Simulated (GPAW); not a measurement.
# Core-hole calculation of the Cu K edge in CuPd (Skaergaardite, Pm-3m), part 2 of 3

Aim: the near-edge shape at the Cu K edge of CuPd (Skaergaardite, Pm-3m), and what the core hole does to it.

GPAW 26.7.0; X-ray absorption from dipole matrix elements to empty bands, plane-wave PAW LDA.

So far. Step 2 (Ground state of the crystal): The mesh shows no gap, so the system is treated as a metal and the core electron is put at the Fermi level (neutral cell). Step 3 (Spectrum without a core hole, Cu atom 2): Main maxima below 30 eV (height): 3.4 eV (0.58), 11.8 eV (1.53), 18.0 eV (1.37) and 26.6 eV (0.91). A K edge sees empty p states on the absorber.

The database entry behind the starting cell differs from later determinations by our own check (about 0.35 % long), so it need not match the best structure at ambient conditions.

### 5. Spectrum with XCH, Cu atom 2

The holes are 6.0 Å apart. In GPAW the data set carries the hole's charge, so charge=0 means a charged cell and charge=-1 a neutral one. The excited electron is kept in the cell, where it fills the lowest empty states and screens the hole. After the field has converged, empty bands are computed with the density fixed and the dipole matrix elements are summed.

Input file xas.py:

```python
import numpy as np
from ase import Atoms
from ase.parallel import parprint, paropen
from gpaw import GPAW, PW, FermiDirac, Mixer, MixerDif, setup_paths
from gpaw.test import gen
setup_paths.insert(0, '.')
gen('Cu', name='fch1s', xcname='LDA', corehole=(1, 0, 1), write_xml=True)
from gpaw.mpi import world
world.barrier()

atoms = Atoms('Pd8Cu8',
    cell=[[5.976, 0, 0],
     [0, 5.976, 0],
     [0, 0, 5.976]],
    scaled_positions=[[0.25, 0.25, 0.25],
     [0.25, 0.25, 0.75],
     [0.25, 0.75, 0.25],
     [0.75, 0.25, 0.25],
     [0.25, 0.75, 0.75],
     [0.75, 0.25, 0.75],
     [0.75, 0.75, 0.25],
     [0.75, 0.75, 0.75],
     [0, 0, 0],
     [0, 0, 0.5],
     [0, 0.5, 0],
     [0.5, 0, 0],
     [0, 0.5, 0.5],
     [0.5, 0, 0.5],
     [0.5, 0.5, 0],
     [0.5, 0.5, 0.5]],
    pbc=True)
atoms.calc = calc = GPAW(legacy_gpaw=True, mode=PW(430, force_complex_dtype=True), xc='LDA', setups={8: 'fch1s'},
    kpts={'size': (4, 4, 4), 'gamma': True}, occupations=FermiDirac(0.1),
    charge=-1, mixer=Mixer(0.1, 5, 50), maxiter=150,
    convergence={'density': 0.0001, 'eigenstates': 1e-6}, txt='scf.txt')
energy = atoms.get_potential_energy() + calc.get_reference_energy()
ef = calc.get_fermi_level()
out = dict(energy=energy, fermi=ef, forces=atoms.get_forces().tolist())
parprint(f'all-electron energy {energy:.4f} eV, Fermi level {ef:.4f} eV')
ev = np.array([[calc.get_eigenvalues(k, s) for k in range(len(calc.get_ibz_k_points()))] for s in range(calc.get_number_of_spins())])
out['homo'], out['lumo'], out['counts'] = ev[ev < ef].max(), ev[ev > ef].min(), sorted(set((ev < ef).sum((0, 2)).tolist()))
out['filled'] = (ev[:, 0] < ef).sum(1).tolist()

from ase.units import Ha
from gpaw.xas import dipole_matrix_elements
nb = int(calc.get_number_of_electrons() / 2) + 170
top, nb = nb, nb + 8 + nb // 12
nscf = calc.fixed_density(kpts={'size': (5, 5, 5), 'gamma': True}, nbands=nb,
    convergence={'bands': top, 'eigenstates': 1e-5}, maxiter=60, txt='nscf.txt')
cell = atoms.cell.array
ops = [cell.T @ U.T @ np.linalg.inv(cell.T) for U in nscf.wfs.kd.symmetry.op_scc]
E = np.arange(-6, 34, 0.1)
fwhm = np.interp(E, [4, 25], [1.55, 3.5])
Y, X, zero, highest = 0, 0, 1e9, 1e9
for spin in range(nscf.get_number_of_spins()):
    wfs = nscf.wfs
    A = dipole_matrix_elements(wfs.setups[8])
    eps = np.zeros((wfs.kd.nibzkpts, nb))
    d = np.zeros((3, A.shape[1], wfs.kd.nibzkpts, nb), complex)
    for kpt in wfs.kpt_u:
        if kpt.s == spin and 8 in kpt.P_ani:
            eps[kpt.k] = kpt.eps_n * Ha
            d[:, :, kpt.k] = (kpt.weight * wfs.nspins / 2) ** 0.5 * np.inner(A, kpt.P_ani[8])
    world.sum(eps)
    world.sum(d)
    T = np.einsum('amkn,bmkn->abkn', d, d.conj()).real
    T = sum(np.einsum('ai,ijkn,bj->abkn', R, T, R) for R in ops) / len(ops)
    empty = eps > ef
    zero, highest = min(zero, eps[empty].min()), min(highest, eps[:, top - 1].min())
    lines = [(eps, T, empty)] if spin == 0 else lines + [(eps, T, empty)]
for eps, T, empty in lines:
    f = np.einsum('aakn->akn', T).reshape(3, -1)
    x = eps.ravel() - zero
    w = np.interp(x, E, fwhm) / 2.35482
    g = np.exp(-0.5 * ((E[:, None] - x) / w) ** 2) / (w * (2 * np.pi) ** 0.5)
    Y = Y + (f * empty.ravel()) @ g.T
    X = X + (f * ~empty.ravel()) @ g.T
out.update(E=E.round(2).tolist(), xas=Y.tolist(), xes=X.tolist(), zero=zero, valid=highest - zero, nk=len(eps), nb=nb)
for i in range(0, len(E), 10):
    parprint(f'{E[i]:7.2f}', *(f'{v:10.3e}' for v in Y[:, i]))
import json
with paropen('out.json', 'w') as f:
    json.dump(out, f)
```

The run is started by

```
> OMP_NUM_THREADS=1 mpirun -n 2 gpaw python xas.py
```

Numbers of over 12 decimals in the logs are rounded to 6 here.

Log:

```text
Input parameters:
  charge: -1
  convergence: {density: 0.0001,
                eigenstates: 1e-06}
  kpts: {gamma: True,
         size: (4, 4, 4)}
  maxiter: 150
  mixer: {backend: pulay,
          beta: 0.1,
          method: separate,
          nmaxold: 5,
          weight: 50}
  mode: {ecut: 430.0,
         force_complex_dtype: True,
         name: pw}
  occupations: {fixmagmom: False,
                name: fermi-dirac,
                width: 0.1}
  setups: {8: fch1s}

Initialize ...

[... PAW data sets ...]

Reference energy: -1447394.504415  # eV

Spin-paired calculation

[... convergence settings ...]
Symmetries present (total): 48
  [... symmetry matrices ...]

64 k-points: 4 x 4 x 4 Monkhorst-Pack grid + [1/8,1/8,1/8]
10 k-points in the irreducible part of the Brillouin zone
       k-points in crystal coordinates                weights
   0:     0.00000000    0.00000000    0.00000000          1/64
   1:     0.25000000    0.00000000    0.00000000          6/64
   2:     0.25000000    0.25000000    0.00000000         12/64
   3:     0.25000000    0.25000000    0.25000000          8/64
   4:     0.50000000    0.00000000    0.00000000          3/64
   5:     0.50000000    0.25000000    0.00000000         12/64
   6:     0.50000000    0.25000000    0.25000000         12/64
   7:     0.50000000    0.50000000    0.00000000          3/64
   8:     0.50000000    0.50000000    0.25000000          6/64
   9:     0.50000000    0.50000000    0.50000000          1/64

Wave functions: Plane wave expansion
  Cutoff energy: 430.000 eV
  Number of coefficients (min, max): 4272, 4385
  Pulay-stress correction: 0.000000 eV/Ang^3 (de/decut=0.000000)
  Using FFTW library
  Wavefunction extrapolation:
    Improved wavefunction reuse through dual PAW basis

Occupation numbers: Fermi-Dirac:
  width: 0.1000  # eV

Eigensolver
   Davidson(niter=2)

Densities:
  Coarse grid: 30*30*30 grid
  Fine grid: 60*60*60 grid
  Total Charge: 0.000000

Density mixing:
  Method: separate
  Backend: pulay
  Linear mixing parameter: 0.1
  old densities: 5
  Width of damping distribution: 1.1
  Damping of long wavelength oscillations: 50

[... Hamiltonian set-up ...]
Number of atoms: 16
Number of atomic orbitals: 168
Number of bands in calculation: 135
Number of valence electrons: 217
Bands to converge: occupied

... initialized

Initializing position-dependent things.

Density initialized from atomic densities
Creating initial wave functions:
  135 bands from LCAO basis set

Positions:
   0 Pd     1.494000    1.494000    1.494000    ( 0.0000,  0.0000,  0.0000)
   1 Pd     1.494000    1.494000    4.482000    ( 0.0000,  0.0000,  0.0000)
   2 Pd     1.494000    4.482000    1.494000    ( 0.0000,  0.0000,  0.0000)
   3 Pd     4.482000    1.494000    1.494000    ( 0.0000,  0.0000,  0.0000)
   4 Pd     1.494000    4.482000    4.482000    ( 0.0000,  0.0000,  0.0000)
   5 Pd     4.482000    1.494000    4.482000    ( 0.0000,  0.0000,  0.0000)
   6 Pd     4.482000    4.482000    1.494000    ( 0.0000,  0.0000,  0.0000)
[...]
13 Cu     2.988000    0.000000    2.988000    ( 0.0000,  0.0000,  0.0000)
  14 Cu     2.988000    2.988000    0.000000    ( 0.0000,  0.0000,  0.0000)
  15 Cu     2.988000    2.988000    2.988000    ( 0.0000,  0.0000,  0.0000)

Unit cell:
           periodic     x           y           z      points  spacing
  1. axis:    yes    5.976000    0.000000    0.000000    30     0.1992
  2. axis:    yes    0.000000    5.976000    0.000000    30     0.1992
  3. axis:    yes    0.000000    0.000000    5.976000    30     0.1992

  Lengths:   5.976000   5.976000   5.976000
  Angles:   90.000000  90.000000  90.000000

Effective grid spacing dv^(1/3) = 0.1992

iter:   1  -112.659019
iter:   2   -99.059526   -1.04  -1.15
iter:   3   -90.225314   -0.43  -1.28
iter:   4   -88.952635   -2.04  -1.93
iter:   5   -88.904190   -1.92  -1.90
iter:   6   -88.561673   -2.17  -1.90
iter:   7   -88.460546   -2.90  -2.68
iter:   8   -88.448746   -3.67  -2.97
iter:   9   -88.448779c  -3.95  -3.15
iter:  10   -88.447960c  -4.83  -3.60
iter:  11   -88.447141c  -5.02  -3.86
iter:  12   -88.446939c  -5.13  -3.90
iter:  13   -88.446910c  -5.58  -3.93
iter:  14   -88.446981c  -6.31c -4.09c

Converged after 14 iterations.

Dipole moment: (0.000000, -0.000000, -0.000000) |e|*Ang

Energy contributions relative to reference atoms: (reference = -1447394.504415)

Kinetic:        -99.071917
Potential:      +43.354518
External:        +0.000000
XC:             -31.965159
Entropy (-ST):   -0.208650
Local:           -0.660098
SIC:             +0.000000
--------------------------
Free energy:    -88.551306
Extrapolated:   -88.446981

Showing only first 2 kpts
 Kpt  Band  Eigenvalues  Occupancy
  0   106      8.14973    1.43453
  0   107      8.14973    1.43453
  0   108      8.62822    0.04151
  0   109      8.62822    0.04151

  1   106      7.97986    1.86548
  1   107      8.06261    1.71681
  1   108      8.42886    0.26931
[...]
Fermi level: 8.24282

No gap
No difference between direct/indirect transitions

Forces in eV/Ang:
  0 Pd    0.03384    0.03384    0.03384
  1 Pd    0.03384    0.03384   -0.03384
  2 Pd    0.03384   -0.03384    0.03384
  3 Pd   -0.03384    0.03384    0.03384
  4 Pd    0.03384   -0.03384   -0.03384
  5 Pd   -0.03384    0.03384   -0.03384
  6 Pd   -0.03384   -0.03384    0.03384
[...]
13 Cu   -0.00000   -0.00000   -0.00000
 14 Cu   -0.00000   -0.00000    0.00000
 15 Cu   -0.00000    0.00000    0.00000
Scalar-relativistic atomic LDA calculation for Cu (Copper, Z=29)
Core hole in 1s state (1s occupation: 1.0)
600 radial gridpoints.
|------------------------------------------------|
|------------------------------------------------|
[... the atom generator's iteration count ...]

Energy contributions:
-------------------------
Kinetic:    +1336.692400
XC:           -57.131451
Potential:  -2600.779951
-------------------------
Total:      -1321.219003

state      eigenvalue         ekin         rmax
-----------------------------------------------
1s^1.0 :  -337.058981   426.036309        0.034
2s^2.0 :   -41.859242    83.018235        0.193
2p^6.0 :   -37.118937    82.366106        0.153
3s^2.0 :    -4.941495    18.413630        0.596
3p^6.0 :    -3.402187    16.582998        0.594
3d^10.0:    -0.747943    11.230631        0.562
4s^1.0 :    -0.517664     1.791433        2.006
4p^0.0 :    -0.294182     1.077284        2.520
-----------------------------------------------
(units: Bohr and Hartree)

Generating PAW setup
Kinetic energy of the core from tauc = 1233.538363
Cutoffs:
rc(s)=2.200
rc(p)=2.200
rc(d)=2.000
rc(vbar)=1.800
rc(comp)=2.000
rc(nct)=2.200

Kinetic energy of the core states: 1222.594660
Charge: 1.0
Core electrons: 17.0
Valence electrons: 11.0
Pseudo-core charge: 0.267927
Shape function alpha=2.500
Pseudo-electron charge 3.306954
state    eigenvalue         norm
--------------------------------
4s(1) :    -0.517664     1.110086
*s    :     0.482336
4p(0) :    -0.294182     1.012069
*p    :     0.705818
3d(10):    -0.747943     0.192894
*d    :     0.252057
--------------------------------

Diagonalizing with gridspacing h=0.050

state   all-electron     PAW
-------------------------------
4s:      -0.517664    -0.517809
4p:      -0.294182    -0.294289
3d:      -0.747943    -0.748405
*f:                   -0.018700
-------------------------------
all-electron energy -1447482.9514 eV, Fermi level 8.2428 eV
[...]
31.00  1.728e-07  1.728e-07  1.728e-07
  32.00  1.861e-07  1.861e-07  1.861e-07
  33.00  1.898e-07  1.898e-07  1.898e-07
```

The job ended after 4.7 min (2 MPI ranks of Arm Neoverse V2, shared host; peak memory 0.58 GiB; 9.4 min of CPU time).

The Cu K spectrum, Cu atom 2, excited-electron core hole (neutral cell) (energy from the lowest empty level; intensity scaled to a mean of 1 over the first 20 eV):

| E (eV) | intensity |
| --- | --- |
| -2.0 | 0.00 |
| -1.5 | 0.00 |
| -1.0 | 0.02 |
| -0.5 | 0.07 |
| 0.0 | 0.17 |
| 0.5 | 0.30 |
| 1.0 | 0.43 |
| 1.5 | 0.52 |
| 2.0 | 0.58 |
| 2.5 | 0.59 |
| 3.0 | 0.59 |
| 3.5 | 0.60 |
| 4.0 | 0.59 |
| 4.5 | 0.52 |
| 5.0 | 0.46 |
| 5.5 | 0.46 |
| 6.0 | 0.50 |
| 6.5 | 0.60 |
| 7.0 | 0.74 |
| 7.5 | 0.91 |
| 8.0 | 1.08 |
| 8.5 | 1.26 |
| 9.0 | 1.41 |
| 9.5 | 1.54 |
| 10.0 | 1.62 |
| 10.5 | 1.63 |
| 11.0 | 1.59 |
| 11.5 | 1.51 |
| 12.0 | 1.45 |
| 12.5 | 1.39 |
| 13.0 | 1.33 |
| 13.5 | 1.28 |
| 14.0 | 1.23 |
| 14.5 | 1.18 |
| 15.0 | 1.15 |
| 15.5 | 1.14 |
| 16.0 | 1.14 |
| 16.5 | 1.17 |
| 17.0 | 1.20 |
| 17.5 | 1.21 |
| 18.0 | 1.18 |
| 18.5 | 1.12 |
| 19.0 | 1.05 |
| 19.5 | 1.00 |
| 20.0 | 0.96 |
| 20.5 | 0.92 |
| 21.0 | 0.87 |
| 21.5 | 0.81 |
| 22.0 | 0.77 |
| 22.5 | 0.76 |
| 23.0 | 0.77 |
| 23.5 | 0.78 |
| 24.0 | 0.79 |
| 24.5 | 0.80 |
| 25.0 | 0.81 |
| 25.5 | 0.82 |
| 26.0 | 0.83 |
| 26.5 | 0.84 |
| 27.0 | 0.85 |
| 27.5 | 0.86 |
| 28.0 | 0.87 |
| 28.5 | 0.88 |
| 29.0 | 0.90 |
| 29.5 | 0.93 |
| 30.0 | 0.97 |
| 30.5 | 1.01 |
| 31.0 | 1.06 |
| 31.5 | 1.11 |
| 32.0 | 1.15 |

Main maxima below 30 eV (height): 3.6 eV (0.61), 10.4 eV (1.63) and 17.4 eV (1.21). 

The total-energy difference is 8990.22 eV. One term is added: -29.79 eV, since the hole is spin-paired here and a spin-polarised one costs that much less in the free atom (computed apart). The photon energy is then 8960.43 eV. The tabulated edge of the element is 8979 eV. The functional leaves an error in such absolute values: in the free atom LDA prices this hole 18.3 eV below PBE (computed apart), and PBE is itself good to a few eV.

### 6. Spectrum with FCH, Cu atom 2

The holes are 6.0 Å apart. In GPAW the data set carries the hole's charge, so charge=0 means a charged cell and charge=-1 a neutral one. The excited electron is left out and a uniform background balances the charge. After the field has converged, empty bands are computed with the density fixed and the dipole matrix elements are summed.

Changed against the first core-hole run: core hole to FCH.

xas.py, as its differences from that of step 5:

```diff
@@ -33,3 +33,3 @@
     kpts={'size': (4, 4, 4), 'gamma': True}, occupations=FermiDirac(0.1),
-    charge=-1, mixer=Mixer(0.1, 5, 50), maxiter=150,
+    charge=0, mixer=Mixer(0.1, 5, 50), maxiter=150,
     convergence={'density': 0.0001, 'eigenstates': 1e-6}, txt='scf.txt')
```

Log:

```text
Input parameters:
  convergence: {density: 0.0001,
                eigenstates: 1e-06}
  kpts: {gamma: True,
         size: (4, 4, 4)}
  maxiter: 150
  mixer: {backend: pulay,
          beta: 0.1,
          method: separate,
          nmaxold: 5,
          weight: 50}
  mode: {ecut: 430.0,
         force_complex_dtype: True,
         name: pw}
  occupations: {fixmagmom: False,
                name: fermi-dirac,
[...]
*d    :     0.252057
--------------------------------

Diagonalizing with gridspacing h=0.050

state   all-electron     PAW
-------------------------------
4s:      -0.517664    -0.517809
4p:      -0.294182    -0.294289
3d:      -0.747943    -0.748405
*f:                   -0.018700
-------------------------------
all-electron energy -1447490.9949 eV, Fermi level 8.0520 eV
[...]
32.00  1.833e-07  1.833e-07  1.833e-07
  33.00  1.899e-07  1.899e-07  1.899e-07
[key lines of the parts left out:]
Converged after 18 iterations.
Dipole moment: (0.000000, -0.000000, -0.000000) |e|*Ang
Free energy:    -96.689862
Fermi level: 8.05196
```

Elapsed: 5 min, on 2 MPI ranks; peak memory 0.58 GiB; 10 min of CPU time.

| E (eV) | first run | this run |
| --- | --- | --- |
| -2.0 | 0.00 | 0.00 |
| -1.0 | 0.02 | 0.02 |
| 0.0 | 0.17 | 0.17 |
| 1.0 | 0.43 | 0.40 |
| 2.0 | 0.58 | 0.57 |
| 3.0 | 0.59 | 0.59 |
| 4.0 | 0.59 | 0.61 |
| 5.0 | 0.46 | 0.48 |
| 6.0 | 0.50 | 0.48 |
| 7.0 | 0.74 | 0.67 |
| 8.0 | 1.08 | 1.00 |
| 9.0 | 1.41 | 1.34 |
| 10.0 | 1.62 | 1.59 |
| 11.0 | 1.59 | 1.62 |
| 12.0 | 1.45 | 1.49 |
| 13.0 | 1.33 | 1.37 |
| 14.0 | 1.23 | 1.26 |
| 15.0 | 1.15 | 1.18 |
| 16.0 | 1.14 | 1.15 |
| 17.0 | 1.20 | 1.20 |
| 18.0 | 1.18 | 1.21 |
| 19.0 | 1.05 | 1.10 |
| 20.0 | 0.96 | 1.00 |
| 21.0 | 0.87 | 0.90 |
| 22.0 | 0.77 | 0.80 |
| 23.0 | 0.77 | 0.77 |
| 24.0 | 0.79 | 0.79 |
| 25.0 | 0.81 | 0.82 |
| 26.0 | 0.83 | 0.83 |
| 27.0 | 0.85 | 0.85 |
| 28.0 | 0.87 | 0.87 |
| 29.0 | 0.90 | 0.90 |
| 30.0 | 0.97 | 0.95 |
| 31.0 | 1.06 | 1.05 |
| 32.0 | 1.15 | 1.14 |

The scaled spectrum changes by 3 % r.m.s. The highest intensity below 24 eV goes from 10.4 eV (1.63) to 10.6 eV (1.64).

The photon energy of the zero moves by +0.02 eV.

### 7. Cell without a hole, the energy reference

The cell and mesh change for the next run, so it gets a reference energy of its own.

Input file scf.py:

```python
import numpy as np
from ase import Atoms
from ase.parallel import parprint, paropen
from gpaw import GPAW, PW, FermiDirac, Mixer, MixerDif, setup_paths
from gpaw.test import gen
setup_paths.insert(0, '.')
gen('Cu', name='nch1s', xcname='LDA', corehole=(1, 0, 0), write_xml=True)
from gpaw.mpi import world
world.barrier()

atoms = Atoms('PdCu',
    cell=[[2.988, 0, 0],
     [0, 2.988, 0],
     [0, 0, 2.988]],
    scaled_positions=[[0.5, 0.5, 0.5],
     [0, 0, 0]],
    pbc=True)
atoms.calc = calc = GPAW(legacy_gpaw=True, mode=PW(430, force_complex_dtype=True), xc='LDA', setups={1: 'nch1s'},
    kpts={'size': (8, 8, 8), 'gamma': True}, occupations=FermiDirac(0.1),
    charge=0, mixer=Mixer(0.1, 5, 50), maxiter=150,
    convergence={'density': 0.0001, 'eigenstates': 1e-6}, txt='scf.txt')
energy = atoms.get_potential_energy() + calc.get_reference_energy()
ef = calc.get_fermi_level()
out = dict(energy=energy, fermi=ef, forces=atoms.get_forces().tolist())
parprint(f'all-electron energy {energy:.4f} eV, Fermi level {ef:.4f} eV')
ev = np.array([[calc.get_eigenvalues(k, s) for k in range(len(calc.get_ibz_k_points()))] for s in range(calc.get_number_of_spins())])
out['homo'], out['lumo'], out['counts'] = ev[ev < ef].max(), ev[ev > ef].min(), sorted(set((ev < ef).sum((0, 2)).tolist()))
out['filled'] = (ev[:, 0] < ef).sum(1).tolist()
import json
with paropen('out.json', 'w') as f:
    json.dump(out, f)
```

The run is started by

```
> OMP_NUM_THREADS=1 mpirun -n 2 gpaw python scf.py
```

Log:

```text
Input parameters:
  convergence: {density: 0.0001,
                eigenstates: 1e-06}
  kpts: {gamma: True,
         size: (8, 8, 8)}
  maxiter: 150
  mixer: {backend: pulay,
          beta: 0.1,
          method: separate,
          nmaxold: 5,
          weight: 50}
  mode: {ecut: 430.0,
         force_complex_dtype: True,
         name: pw}
  occupations: {fixmagmom: False,
                name: fermi-dirac,
[...]
*s    :     0.821514
4p(0) :    -0.028757     1.001617
*p    :     0.971243
3d(10):    -0.195673     0.277238
*d    :     0.804327
--------------------------------

Diagonalizing with gridspacing h=0.050

state   all-electron     PAW
-------------------------------
4s:      -0.178486    -0.178572
4p:      -0.028757    -0.028678
3d:      -0.195673    -0.196155
*f:                    0.071609
-------------------------------
all-electron energy -182059.1462 eV, Fermi level 8.0642 eV
[key lines of the parts left out:]
Converged after 10 iterations.
Dipole moment: (-0.000000, -0.000000, -0.000000) |e|*Ang
Free energy:     -9.995680
Fermi level: 8.06420
```

Run time: 6.1 s. Hardware: 2 MPI ranks; peak memory 0.16 GiB.

[end of part 2 of 3]

[Banner, clock and machine lines of the logs are left out without a mark of their own.]

[Logs are printed without paths, hosts, clocks, repeated set-up lines and the standing remarks that a program may print on its own settings, such as how far it seeks lower states.]

[Hosts, paths, dates, database ids (printed as entryN), source tags and the programs' standing remarks are cut or masked in the printed files.]

[Lists of maxima count a maximum above −3 eV only where it reaches 4 % of the highest in the window and stands out from its surroundings by 2 % of it (1.5 % where it reaches 55 %); shoulders and weaker maxima are passed over, and of the rest the first, up to two pre-edge ones and the few strongest are named.]
